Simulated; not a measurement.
# Au(111) / 3 × (3 Pt(111), 3 Au(111)) / Au(111): do interface resistances add?, part 2 of 2

Aim: resistance against the number of bilayers, first Au(111) / 3 × (3 Pt(111), 3 Au(111)) / Au(111).

unnamed code; plane-wave DFT, PBE, PAW files; ballistic transport by layer matching (Landauer), zero bias; PAW set soft_1 (the session's first sound run).

So far. Step 2 (With 3 films): The lead's potential steps by 1.4 meV from period to period, small in itself. The program estimates the junction's conductance to 6.6 % from the k-mesh, 0.6 % from the leads' distance from neutral and 1.5 % from their steps. Step 3 (With 4 films, bilayers 4): The conductance of the junction is 5.5e14 S/m², 2.6 % under the 5.6e14 S/m² of the last finished run, within the error estimates, leads' steps apart, of 6.6 and 7 %.

**4. With 5 films, bilayers 5**

The stack now holds 5 films; the k-mesh follows the cell, and the energies span -0.27 to 0.27 eV.

System of this step: Au(111) / 5 × (3 Pt(111), 3 Au(111)) / Au(111). The cell holds 36 atoms: 21 Au and 15 Pt. Cell: a = 2.884 Å, b = 2.884 Å, c = 80.854 Å, α = 90.0°, β = 90.0°, γ = 120.0°. It derives from Au and Pt. Regions: lead, 9 atoms (9 Au); films, 27 atoms (15 Pt and 12 Au). The structure is stacked along c, and the current runs across the ab planes.

Contents of input.yaml:

```yaml
crystal:
  lattice:
    - [2.8837582304, 0.0, 0.0]
    - [-1.4418791152, 2.4974078859, 0.0]
    - [0.0, 0.0, 80.8540801298]
  atoms:
    - { symbol: Au, position: [0.0, 0.0, 0.0145606674] }
    - { symbol: Au, position: [0.3333333333, 0.6666666667, 0.0436820022] }
    - { symbol: Au, position: [0.6666666667, 0.3333333333, 0.0728033369] }
    - { symbol: Au, position: [0.0, 0.0, 0.1019246717] }
    - { symbol: Pt, position: [0.3333333333, 0.6666666667, 0.1294337381] }
    - { symbol: Pt, position: [0.6666666667, 0.3333333333, 0.1553305361] }
    - { symbol: Pt, position: [0.0, 0.0, 0.1812273341] }
    - { symbol: Au, position: [0.3333333333, 0.6666666667, 0.2087364004] }
[... 24 atom lines left out ...]
    - { symbol: Au, position: [0.6666666667, 0.3333333333, 0.8980753283] }
    - { symbol: Au, position: [0.0, 0.0, 0.9271966631] }
    - { symbol: Au, position: [0.3333333333, 0.6666666667, 0.9563179978] }
    - { symbol: Au, position: [0.6666666667, 0.3333333333, 0.9854393326] }
kpoints:
  mp_grid: { grid: [15, 15, 1] }
hamiltonian:
  xc: pbe
  pseudopotentials: { kind: paw, paw: { folder: soft_1 } }
scf:
  occupations: { method: fermi_dirac, width: 0.1 }
output:
  transmission:
    leads: [[0, 1]]
    kmesh: [30, 30]
    e_range: [-0.27, 0.27]
    de: 0.036
  write_potential: true
  write_density: true
  volumetric_format: npy
```

Run with:

```sh
$ dft run input.yaml --threads 4 --pin off --max-ram 8192MiB --backend cpu --events-out ev --progress --plain --runs-dir out
```

Run time: 7 min. Hardware: 4 threads of Arm Neoverse V1, shared host; peak memory 6.4 GiB.

This step gave:

```
free energy                                                                : -464044.2000 eV
energy at zero smearing                                                    : -464043.7165 eV
Fermi energy                                                               : 21.69 eV
conductance of the junction                                                : 5.37e14 S/m²
junction conductance per cell                                              : 0.4987 G₀
estimated errors of the junction's conductance                             : 0.3, 1.3, 7.3, 2, 0.8 % (energy step, band edges, k-mesh, leads' steps, distance from neutral)
area resistance that the stack adds (contact term taken off, spin by spin) : 0.6937 fΩ m²
```

Per spin. The transmission, zone mean by energy, zero at the Fermi level:

| energy (eV) | transmission, zone mean |
| --- | --- |
| -0.270 | 0.502 |
| -0.234 | 0.494 |
| -0.198 | 0.493 |
| -0.162 | 0.512 |
| -0.126 | 0.520 |
| -0.090 | 0.524 |
| -0.054 | 0.492 |
| -0.018 | 0.480 |
| 0.018 | 0.488 |
| 0.054 | 0.533 |
| 0.090 | 0.517 |
| 0.126 | 0.515 |
| 0.162 | 0.516 |
| 0.198 | 0.554 |
| 0.234 | 0.580 |
| 0.270 | 0.583 |

The conductance of the junction is 5.4e14 S/m², 2.2 % under the 5.5e14 S/m² of the last finished run, within the error estimates, leads' steps apart, of 7 and 7.3 %.

**5. The ladder**

Times are for 4 threads of Arm Neoverse V1, shared host. Results by setting:

| no. | bilayers | area resistance that the stack adds (contact term taken off, spin by spin) (fΩ m²) | conductance of the junction (S/m²) | time | memory (GiB) |
| --- | --- | --- | --- | --- | --- |
| 1 | 3 | 0.6046 | 5.63e14 | 5.8 min | 3.1 |
| 2 | 4 | 0.6525 | 5.49e14 | 4.7 min | 4.6 |
| 3 | 5 | 0.6937 | 5.37e14 | 7 min | 6.4 |

**6. With 4 films**

The run is repeated with changed settings as a check of sensitivity.

This step: plane-wave DFT, PBE, PAW files; ballistic transport by layer matching (Landauer), zero bias; changed: output.transmission.temperature = 600.0, output.transmission.e_range = [-0.5, 0.5], output.transmission.de = 0.02; PAW set soft_1.

System of this step: Au(111) / 4 × (3 Pt(111), 3 Au(111)) / Au(111). The cell holds 30 atoms: 18 Au and 12 Pt. Cell: a = 2.884 Å, b = 2.884 Å, c = 67.509 Å, α = 90.0°, β = 90.0°, γ = 120.0°. It derives from Au and Pt. Regions: lead, 9 atoms (9 Au); films, 21 atoms (12 Pt and 9 Au). The structure is stacked along c, and the current runs across the ab planes.

Contents of input.yaml:

```yaml
crystal:
  lattice:
    - [2.8837582304, 0.0, 0.0]
    - [-1.4418791152, 2.4974078859, 0.0]
    - [0.0, 0.0, 67.5087585862]
  atoms:
    - { symbol: Au, position: [0.0, 0.0, 0.0174390611] }
    - { symbol: Au, position: [0.3333333333, 0.6666666667, 0.0523171834] }
    - { symbol: Au, position: [0.6666666667, 0.3333333333, 0.0871953056] }
    - { symbol: Au, position: [0.0, 0.0, 0.1220734279] }
    - { symbol: Pt, position: [0.3333333333, 0.6666666667, 0.155020564] }
    - { symbol: Pt, position: [0.6666666667, 0.3333333333, 0.1860367139] }
    - { symbol: Pt, position: [0.0, 0.0, 0.2170528639] }
    - { symbol: Au, position: [0.3333333333, 0.6666666667, 0.25] }
[... 18 atom lines left out ...]
    - { symbol: Au, position: [0.6666666667, 0.3333333333, 0.8779265721] }
    - { symbol: Au, position: [0.0, 0.0, 0.9128046944] }
    - { symbol: Au, position: [0.3333333333, 0.6666666667, 0.9476828166] }
    - { symbol: Au, position: [0.6666666667, 0.3333333333, 0.9825609389] }
kpoints:
  mp_grid: { grid: [15, 15, 1] }
hamiltonian:
  xc: pbe
  pseudopotentials: { kind: paw, paw: { folder: soft_1 } }
scf:
  occupations: { method: fermi_dirac, width: 0.1 }
output:
  transmission:
    leads: [[0, 1]]
    kmesh: [30, 30]
    e_range: [-0.5, 0.5]
    de: 0.02
    temperature: 600.0
  write_potential: true
  write_density: true
  volumetric_format: npy
```

Run time: 6.3 min. Hardware: 4 threads; peak memory 4.7 GiB; 23 min of CPU time.

Numbers from this step:

```
free energy                                                                : -387016.7850 eV
energy at zero smearing                                                    : -387016.3928 eV
Fermi energy                                                               : 21.65 eV
ballistic conductance of the lead                                          : 8.53e14 S/m²
estimated errors of the lead's conductance                                 : 0, 3.7, 0.3 % (band edges, k-mesh, distance from neutral)
lead conductance per cell                                                  : 0.7931 G₀
conductance of the junction                                                : 5.59e14 S/m²
junction conductance per cell                                              : 0.5198 G₀
estimated errors of the junction's conductance                             : 0, 0, 4.8, 1.3, 0.6 % (energy step, band edges, k-mesh, leads' steps, distance from neutral)
area resistance that the stack adds (contact term taken off, spin by spin) : 0.6163 fΩ m²
```

Per spin. Table of transmission, zone mean by energy, zero at the Fermi level:

energy (eV), transmission, zone mean and a bar from the least value:
```
   -0.500      0.529 ###########
   -0.460      0.521 #########
   -0.400      0.498 ###
   -0.360      0.505 #####
   -0.320      0.517 ########
   -0.300      0.515 #######
   -0.260      0.498 ####
   -0.220      0.512 #######
   -0.160      0.522 #########
   -0.140      0.538 #############
   -0.120      0.527 ##########
   -0.080      0.528 ##########
   -0.020      0.493 ##
    0.000      0.494 ###
    0.020      0.482 
    0.060      0.584 #######################
    0.080      0.537 ############
    0.120      0.519 ########
    0.160      0.541 #############
    0.220      0.569 ####################
    0.260      0.600 ###########################
    0.300      0.570 ####################
    0.360      0.561 ##################
    0.400      0.556 #################
    0.460      0.615 ##############################
    0.500      0.606 ############################
```

With the changed settings the conductance of the junction moves by 1.9 % from the earlier run's 5.5e14 S/m².

**7. Summary of results**

* area resistance, 3 films: 0.605 fΩ m²
* area resistance, 4 films: 0.652 fΩ m²
* area resistance, 5 films: 0.694 fΩ m²

What this shows: The stack adds 0.60 fΩ m² with 3 films and 0.69 fΩ m² with 5. From 4 films on no step exceeds the two runs' error estimates together, so further interfaces add little that these runs resolve. Atoms sit on ideal sites and aren't relaxed. Spin-orbit coupling is left out, which matters for Au and Pt. Pt(111) is stretched by 4.0 % in plane to fit Au(111), at its own atomic volume.

[Logs are printed without paths, hosts, clocks, repeated set-up lines and the standing remarks that a program may print on its own settings, such as how far it seeks lower states.]

[Hosts, paths, dates, database ids (printed as entryN), source tags and the programs' standing remarks are cut or masked in the printed files.]
